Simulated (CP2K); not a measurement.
## NEXAFS of tert-butanol from linear-response TDDFT

Aim: the absorption lines of gas-phase tert-butanol (C K edge), atom by atom, and how they depend on functional, basis and the core-level correction.

Calculated with CP2K 2026.2; linear-response TDDFT with core-valence separation, all-electron GAPW.

### 1. The starting structure

Bond lengths: C1–C2 1.528 Å, C2–C3 1.528 Å, C2–C4 1.527 Å, C2–O5 1.428 Å, C1–H6 1.095 Å, C1–H7 1.096 Å, C1–H8 1.096 Å, C3–H9 1.096 Å, C3–H10 1.095 Å, C3–H11 1.096 Å, C4–H12 1.095 Å, C4–H13 1.096 Å, C4–H14 1.096 Å, O5–H15 0.973 Å. Angles: C1–C2–C3 110.9°, C1–C2–C4 110.6°, C1–C2–O5 108.6°, C3–C2–C4 110.6°, C3–C2–O5 108.6°, C4–C2–O5 107.5°, C2–C1–H6 111.6°, C2–C1–H7 110.8°, C2–C1–H8 110.9°, H6–C1–H7 108.5°, H6–C1–H8 108.4°, H7–C1–H8 106.4°, C2–C3–H9 110.8°, C2–C3–H10 111.6°.

### 2. Relaxing the start structure

The start structure is a rough guess, built from the bonding pattern.

Input file run.inp:

```
&GLOBAL
  PROJECT mol
  RUN_TYPE GEO_OPT
  PRINT_LEVEL LOW
  PREFERRED_DIAG_LIBRARY SCALAPACK
&END GLOBAL
&MOTION
  &GEO_OPT
    OPTIMIZER BFGS
    MAX_ITER 60
    MAX_FORCE 6.0E-4
    MAX_DR 6.0E-3
    RMS_DR 3.0E-3
  &END GEO_OPT
&END MOTION
&FORCE_EVAL
  &DFT
    BASIS_SET_FILE_NAME BASIS_MOLOPT_UZH
    POTENTIAL_FILE_NAME POTENTIAL_UZH
    CHARGE 0
    &MGRID
      CUTOFF 320
      REL_CUTOFF 40
    &END MGRID
    &SCF
      EPS_SCF 1.0E-6
      MAX_SCF 60
    &END SCF
    &XC
      &XC_FUNCTIONAL PBE
      &END XC_FUNCTIONAL
    &END XC
  &END DFT
  &SUBSYS
    &CELL
      ABC 12 12 12
      PERIODIC XYZ
    &END CELL
    &TOPOLOGY
      &CENTER_COORDINATES
      &END CENTER_COORDINATES
    &END TOPOLOGY
    &COORD
      C    -0.178100   -1.372800   -0.409600
      C    -0.092500    0.014100    0.225900
      C    -0.600700    1.086900   -0.736300
      C     1.339300    0.317900    0.661600
      O    -0.910600    0.029000    1.396400
      H     0.447700   -1.445600   -1.305100
      H     0.137600   -2.146500    0.299500
      H    -1.210600   -1.612100   -0.688700
      H    -0.587500    2.074300   -0.261000
      H     0.005000    1.131300   -1.647300
      H    -1.641300    0.895100   -1.021700
      H     2.028300    0.323300   -0.189400
      H     1.691400   -0.422900    1.388600
      H     1.396800    1.292000    1.160900
      H    -1.824700   -0.163900    1.126000
    &END COORD
    &KIND C
      BASIS_SET TZV2P-MOLOPT-PBE-GTH-q4
      POTENTIAL GTH-PBE-q4
    &END KIND
    &KIND O
      BASIS_SET TZV2P-MOLOPT-PBE-GTH-q6
      POTENTIAL GTH-PBE-q6
    &END KIND
    &KIND H
      BASIS_SET TZV2P-MOLOPT-PBE-GTH-q1
      POTENTIAL GTH-PBE-q1
    &END KIND
  &END SUBSYS
&END FORCE_EVAL
```

Started as:

```console
OMP_NUM_THREADS=2 cp2k.psmp -i run.inp -o run.out
```

Numbers of over 12 decimals in the logs are rounded to 6 here.

The program printed:

```text
 [... set-up and first SCF ...]
    13 DIIS/Diag.  0.20E-05    1.6     0.00000076       -44.7412284437 -1.44E-12
  *** SCF run converged in    13 steps ***
  Electronic density on regular grids:        -31.9999999984        0.0000000016
  Core density on regular grids:               31.9999999979       -0.0000000021
  Total charge density on r-space grids:       -0.0000000005
  Total charge density g-space grids:          -0.0000000005
  Overlap energy of the core charge distribution:               2.53458e-06
[...]
Total charge density on r-space grids:        0.0000000334
  Total charge density g-space grids:           0.0000000334
  Overlap energy of the core charge distribution:               2.32892e-06
  Self energy of the core charge distribution:               -108.931565
  Core Hamiltonian energy:                                     33.622214
  Hartree energy:                                              44.670482
  Exchange-correlation energy:                                -14.103904
  Total energy:                                               -44.742770
 ENERGY| Total FORCE_EVAL ( QS ) energy [hartree]            -44.742770
```

Run time: 3.6 min. Hardware: 2 threads of Intel Xeon Platinum 8375C at 2.90GHz (Ice Lake), shared host; peak memory 1 GiB.

The optimisation converged. Bond lengths (Å): C1–C2 1.533, C2–C3 1.532, C2–C4 1.528, C2–O5 1.458, C–H 1.098 to 1.100, O–H 0.974.

### 3. C K edge, PBEh(45%), aug-cc-pVDZ

One atom of each bonding pattern is excited: C1 (bonded to C and 3 H), counted 2 times and C2 (bonded to 3 C and O). In this conformer some atoms with the same bonds differ in their surroundings; their lines aren't computed.

Input file run.inp:

```
&GLOBAL
  PROJECT mol
  RUN_TYPE ENERGY
  PRINT_LEVEL LOW
  PREFERRED_DIAG_LIBRARY SCALAPACK
&END GLOBAL
&FORCE_EVAL
  &DFT
    BASIS_SET_FILE_NAME EMSL_BASIS_SETS
    POTENTIAL_FILE_NAME POTENTIAL
    AUTO_BASIS RI_XAS MEDIUM
    CHARGE 0
    &MGRID
      CUTOFF 300
      REL_CUTOFF 50
      NGRIDS 5
    &END MGRID
    &QS
      METHOD GAPW
    &END QS
    &POISSON
      PERIODIC NONE
      PSOLVER WAVELET
    &END POISSON
    &SCF
      SCF_GUESS ATOMIC
      EPS_SCF 1.0E-07
      MAX_SCF 60
    &END SCF
    &XC
      &XC_FUNCTIONAL
        &HYB_GGA_XC_PBEH
          _BETA 0.45
        &END HYB_GGA_XC_PBEH
      &END XC_FUNCTIONAL
      &HF
        FRACTION 0.45
        &MEMORY
          MAX_MEMORY 6000
        &END MEMORY
      &END HF
    &END XC
    &XAS_TDP
      &DONOR_STATES
        DEFINE_EXCITED BY_INDEX
        ATOM_LIST 1 2
        STATE_TYPES 1s 1s
        N_SEARCH 5
        LOCALIZE
      &END DONOR_STATES
      TAMM_DANCOFF T
      N_EXCITED 30
      GRID C 150 200
      &KERNEL
        RI_REGION 3
        &XC_FUNCTIONAL
          &HYB_GGA_XC_PBEH
            _BETA 0.45
          &END HYB_GGA_XC_PBEH
        &END XC_FUNCTIONAL
        &EXACT_EXCHANGE
          FRACTION 0.45
        &END EXACT_EXCHANGE
      &END KERNEL
    &END XAS_TDP
    &LOCALIZE
    &END LOCALIZE
  &END DFT
  &SUBSYS
    &CELL
      ABC 13 13 13
      PERIODIC NONE
    &END CELL
    &TOPOLOGY
      &CENTER_COORDINATES
      &END CENTER_COORDINATES
    &END TOPOLOGY
    &COORD
      C    -0.169015   -1.380706   -0.431951
      C    -0.098728    0.008136    0.214276
      C    -0.600225    1.093712   -0.743376
      C     1.320800    0.317448    0.686628
      O    -0.903908    0.020566    1.429343
      H     0.466620   -1.433810   -1.327460
      H     0.167140   -2.147269    0.278631
      H    -1.197970   -1.621312   -0.738562
      H    -0.563500    2.074560   -0.251303
      H     0.017081    1.136176   -1.652028
      H    -1.638121    0.898533   -1.052015
      H     2.016290    0.329105   -0.163247
      H     1.658391   -0.438661    1.407130
      H     1.350224    1.299861    1.175811
      H    -1.825080   -0.156339    1.168123
    &END COORD
    &KIND C
      BASIS_SET aug-cc-pVDZ
      POTENTIAL ALL
    &END KIND
    &KIND O
      BASIS_SET aug-cc-pVDZ
      POTENTIAL ALL
    &END KIND
    &KIND H
      BASIS_SET aug-cc-pVDZ
      POTENTIAL ALL
    &END KIND
  &END SUBSYS
&END FORCE_EVAL
```

The program printed:

```text
[banner, memory and clock lines left out]
 [... set-up lines ...]
 [... banner ...]
 TOTAL NUMBERS AND MAXIMUM NUMBERS
  Total number of            - Atomic kinds:                                   3
                             - Atoms:                                         15
                             - Shell sets:                                    90
                             - Shells:                                        95
                             - Primitive Cartesian functions:                155
                             - Cartesian basis functions:                    215
                             - Spherical basis functions:                    205
  Maximum angular momentum of the orbital basis functions:                     2
 SCF PARAMETERS         Density guess:                                    ATOMIC
                        max_scf:                                              60
                        max_scf_history:                                       0
                        max_diis:                                              4
                        eps_scf:                                        1.00E-07
                        eps_scf_history:                                0.00E+00
                        eps_diis:                                       1.00E-01
                        eps_eigval:                                     1.00E-05
                        level_shift [a.u.]:                             0.000000
                        Mixing method:                           DIRECT_P_MIXING
                        No outer SCF
 Extrapolation method: initial_guess
 Number of electrons:                                                         42
 Number of occupied orbitals:                                                 21
 Number of molecular orbitals:                                                21
 Number of orbital functions:                                                205
 Number of independent orbital functions:                                    205
 SCF WAVEFUNCTION OPTIMIZATION
  Step     Update method      Time    Convergence         Total energy    Change
     1 P_Mix/Diag. 0.40E+00   29.0     3.37350796      -234.6538985176 -2.35E+02
     2 P_Mix/Diag. 0.40E+00    5.8     1.84862562      -233.9616099998  6.92E-01
     3 P_Mix/Diag. 0.40E+00    5.5     1.02991190      -233.6780170260  2.84E-01
     4 P_Mix/Diag. 0.40E+00    5.5     0.56568826      -233.5598744140  1.18E-01
     5 P_Mix/Diag. 0.40E+00    5.4     0.29995811      -233.5083281256  5.15E-02
     6 P_Mix/Diag. 0.40E+00    5.4     0.15020279      -233.4845549163  2.38E-02
     7 P_Mix/Diag. 0.40E+00    5.4     0.06815261      -233.4729444316  1.16E-02
     8 DIIS/Diag.  0.14E-02    5.4     0.03950189      -233.4669663536  5.98E-03
     9 DIIS/Diag.  0.58E-04    5.5     0.00170060      -233.4594861352  7.48E-03
    10 DIIS/Diag.  0.28E-04    5.4     0.00009235      -233.4594861645 -2.93E-08
    11 DIIS/Diag.  0.32E-04    5.3     0.00004713      -233.4594861643  1.61E-10
    12 DIIS/Diag.  0.49E-05    5.4     0.00006642      -233.4594861653 -9.51E-10
    13 DIIS/Diag.  0.12E-05    5.4     0.00000221      -233.4594861654 -1.30E-10
    14 DIIS/Diag.  0.27E-06    5.4     0.00000060      -233.4594861654 -1.48E-12
    15 DIIS/Diag.  0.14E-06    5.5     0.00000008      -233.4594861654 -8.53E-14
  *** SCF run converged in    15 steps ***
  Electronic density on regular grids:        -32.6195307393        9.3804692607
  Core density on regular grids:               42.0000000000       -0.0000000000
  Hard and soft densities (Lebedev):         -218.5422947745     -209.1618250950
  Total Rho_soft + Rho1_hard - Rho1_soft      -42.0000004188
  Total charge density (r-space):              -0.0000004188
  Total Rho_soft + Rho0_soft (g-space):        -0.0000004989
  Overlap energy of the core charge distribution:               6.49452e-06
  Self energy of the core charge distribution:               -203.465846
  Core Hamiltonian energy:                                    -30.817399
  Hartree energy:                                              74.182998
  Exchange-correlation energy:                                 -8.557934
  Hartree-Fock Exchange energy:                               -14.627135
  GAPW| Exc from hard and soft atomic rho1:                   -10.601737
  GAPW| local Eh = 1 center integrals:                        -39.572440
  Total energy:                                              -233.459486
  !===========================================================================!
  !                              XAS TDP                                      !
  !    Starting TDDFPT driven X-rays absorption spectroscopy calculations     !
  !===========================================================================!
  # Create and initialize the XAS_TDP environment
 LOCALIZE| The spread relative to a set of orbitals is computed
 LOCALIZE| Orbitals to be localized: Those with index between          1 and        5
 LOCALIZE| Spread defined by the Berry phase operator
 LOCALIZE| Optimal unitary transformation generated by Jacobi algorithm
  XAS_TDP| Reference calculation: Restricted Closed-Shell Kohn-Sham
  XAS_TDP| Tamm-Dancoff Approximation (TDA): On
  XAS_TDP| Transition Dipole Representation: VELOCITY
  XAS_TDP| EPS_PGF_XAS: 1.0E-05 (= EPS_PGF_ORB)
  XAS_TDP| EPS_FILTER: 1.0E-10
  XAS_TDP| Radial Grid(s) Info: Kind,  na,  nr
                                   C, 150, 200
  XAS_TDP| RI Region's Radius:  3.00 Ang
  XAS_TDP| XC Kernel Functional(s) used for the kernel:
 [... set-up lines ...]
  XAS_TDP| Exact Exchange Kernel: Yes
  EXACT_EXCHANGE| Scale: 0.450
  EXACT_EXCHANGE| Potential : Coulomb
  EXACT_EXCHANGE| EPS_SCREENING: 1.0E-08
  XAS_TDP| Overlap matrix occupation:  1.00
  # Localizing core orbitals for better identification
    Spread Functional     sum_in -w_i ln(|z_in|^2)    sum_in w_i(1-|z_in|^2)
                          sum_in w_i(1-|z_in|^2)/n
    Initial Spread (Berry) :                 0.4840068722        0.4834549152
                                             0.0966909830
    Localization by iterative Jacobi rotation
    Localization  for spin   1 converged in      2 iterations
    Spread Functional     sum_in -w_i ln(|z_in|^2)    sum_in w_i(1-|z_in|^2)
                          sum_in w_i(1-|z_in|^2)/n
    Total Spread (Berry) :                   0.4471315330        0.4466783039
                                             0.0893356608
  # Diagonalize localized MOs wrt the KS matrix in the subspace of each excited
    atom for better donor state identification.
  # Assign the relevant subset of the    5  lowest energy MOs to excited atoms
                    Associated    Associated        Distance to   MO spread (Ang^2)
  Spin  MO index    atom index     atom kind    MO center (Ang)   -w_i ln(|z_ij|^2)
     1         2             2             C          6.902E-05           2.753E-02
     1         4             1             C          2.594E-05           2.757E-02
  # Integrating the xc kernel on the atomic grids ...
      Excited atom, natoms in RI_REGION:
                 1                   13
                 2                   15
  # Computing the RI 3-center Coulomb integrals ...
  # Computing the RI 3-center Exchange integrals for batch    1(/   1) of 2 atoms of kind: C
  # Start of calculations for donor state of type 1s for atom   1 of kind C
    The following localized MO(s) have been associated with the donor state(s)
    based on the overlap with the components of a minimal STO basis:
                                             Spin   MO index     overlap(sum)
                                                1          4          0.99019
    The next best overlap for spin 1 is 0.00000 for MO with index    1
    Mulliken population analysis retricted to the associated MO(s) yields:
                                                  Spin  MO index     charge
                                                     1         4      0.990
    Calculations done:
    First singlet XAS excitation energy (eV):                283.442608
  # Start of calculations for donor state of type 1s for atom   2 of kind C
    The following localized MO(s) have been associated with the donor state(s)
    based on the overlap with the components of a minimal STO basis:
                                             Spin   MO index     overlap(sum)
                                                1          2          0.99023
    The next best overlap for spin 1 is 0.00000 for MO with index    1
    Mulliken population analysis retricted to the associated MO(s) yields:
                                                  Spin  MO index     charge
                                                     1         2      0.990
    Calculations done:
    First singlet XAS excitation energy (eV):                285.624852
  !===========================================================================!
  !     End of TDDFPT driven X-rays absorption spectroscopy calculations      !
  !===========================================================================!
 ENERGY| Total FORCE_EVAL ( QS ) energy [hartree]           -233.459486
```

It took 2.1 min on 2 threads; peak memory 2.2 GiB.

205 basis functions. The leading line of an atom is its first one with 35 % of the strongest within 2.5 eV of its lowest line over the strength cut. The first lines with a strength over 0.0015, states within 0.01 eV together:

```csv
atom,energy (eV),states,"strength, one atom"
"C1 (bonded to C and 3 H), 2 alike",283.44,1,0.0075
,284.20,1,0.0190
,284.42,1,0.0171
,284.74,1,0.0023
,285.05,1,0.0024
,285.22,1,0.0045
,285.35,1,0.0055
C2 (bonded to 3 C and O),285.62,1,0.0141
,286.17,1,0.0296
,286.71,1,0.0035
,286.79,1,0.0032
,287.13,1,0.0076
,287.21,1,0.0069
,287.63,1,0.0066
```

On this uncorrected scale the thresholds (GW2X ionisation energy less its shift, from the run below) lie at C1 285.6 and C2 287.5 eV; lines above them are discretised continuum.

Broadened with Gaussians of full width 0.5 eV, alike atoms added (oscillator strength per eV; rows of zeros left out):

```csv
E (eV),sum,C1,C2
283.00,0.003,0.003,0.000
283.25,0.019,0.019,0.000
283.50,0.028,0.028,0.000
283.75,0.018,0.018,0.000
284.00,0.057,0.057,0.000
284.25,0.117,0.117,0.000
284.50,0.090,0.090,0.000
284.75,0.035,0.035,0.000
285.00,0.030,0.030,0.000
285.25,0.049,0.043,0.006
285.50,0.056,0.033,0.023
285.75,0.050,0.019,0.031
286.00,0.059,0.013,0.046
286.25,0.079,0.027,0.052
286.50,0.084,0.061,0.023
286.75,0.105,0.087,0.018
287.00,0.102,0.076,0.026
287.25,0.071,0.043,0.029
287.50,0.052,0.030,0.022
287.75,0.062,0.037,0.024
288.00,0.050,0.031,0.020
288.25,0.048,0.019,0.030
288.50,0.091,0.021,0.071
288.75,0.095,0.033,0.062
289.00,0.049,0.027,0.022
289.25,0.019,0.008,0.011
```

### 4. GW2X correction, C K edge

Changed: GW2X switched on. The orbitals of the earlier run with this functional and basis are copied in, so most of the SCF is skipped.

Edit run.inp of step 3 so:

```diff
@@ -25,3 +25,3 @@
     &SCF
-      SCF_GUESS ATOMIC
+      SCF_GUESS RESTART
       EPS_SCF 1.0E-07
@@ -64,2 +64,4 @@
       &END KERNEL
+      &GW2X
+      &END GW2X
     &END XAS_TDP
```

The program printed:

```text
 [... SCF ...]
 Total energy:                                              -233.459486
 [...]
  # Start of calculations for donor state of type 1s for atom   1 of kind C
    The following localized MO(s) have been associated with the donor state(s)
    based on the overlap with the components of a minimal STO basis:
                                             Spin   MO index     overlap(sum)
                                                1          4          0.99019
    The next best overlap for spin 1 is 0.00000 for MO with index    1
    Mulliken population analysis retricted to the associated MO(s) yields:
                                                  Spin  MO index     charge
                                                     1         4      0.990
    - GW2X correction for donor MO with spin  1 and MO index    4:
                             iteration                convergence (eV)
                                     1                       11.438822
                                     2                        1.377506
                                     3                        0.009625
      Final GW2X shift for this donor MO (eV):   6.266943
    Calculations done:
    First singlet XAS excitation energy (eV):                289.709552
    Ionization potentials for XPS (GW2X):                    291.840354
  # Start of calculations for donor state of type 1s for atom   2 of kind C
    The following localized MO(s) have been associated with the donor state(s)
    based on the overlap with the components of a minimal STO basis:
                                             Spin   MO index     overlap(sum)
                                                1          2          0.99023
    The next best overlap for spin 1 is 0.00000 for MO with index    1
    Mulliken population analysis retricted to the associated MO(s) yields:
                                                  Spin  MO index     charge
                                                     1         2      0.990
    - GW2X correction for donor MO with spin  1 and MO index    2:
                             iteration                convergence (eV)
                                     1                       11.858943
                                     2                        1.440570
                                     3                        0.010308
                                     4                        0.000000
      Final GW2X shift for this donor MO (eV):   5.767283
    Calculations done:
    First singlet XAS excitation energy (eV):                291.392138
    Ionization potentials for XPS (GW2X):                    293.248122
  !===========================================================================!
  !     End of TDDFPT driven X-rays absorption spectroscopy calculations      !
  !===========================================================================!
 ENERGY| Total FORCE_EVAL ( QS ) energy [hartree]           -232.177424
```

Wall time 53 s (2 threads); peak memory 2.3 GiB; 92 s of CPU time.

The closing ENERGY line (-232.177 Ha) differs from the SCF total energy (-233.459 Ha); it is printed after the GW2X step and isn't used here.

Against PBEh(45%) in aug-cc-pVDZ, the leading lines move by +6.27 eV (C1, to 289.71) and +5.77 eV (C2, to 291.39).

```csv
atom,GW2X shift (eV),core ionisation energy (eV),leading line (eV),term value (eV)
C1,6.27,291.84,289.71,2.13
C2,5.77,293.25,291.39,1.86
```

[end of part 1 of 3]

[Banner, clock and machine lines of the logs are left out without a mark of their own.]

[Logs are printed without paths, hosts, clocks, repeated set-up lines and the standing remarks that a program may print on its own settings, such as how far it seeks lower states.]

[Hosts, paths, dates, database ids (printed as entryN), source tags and the programs' standing remarks are cut or masked in the printed files.]
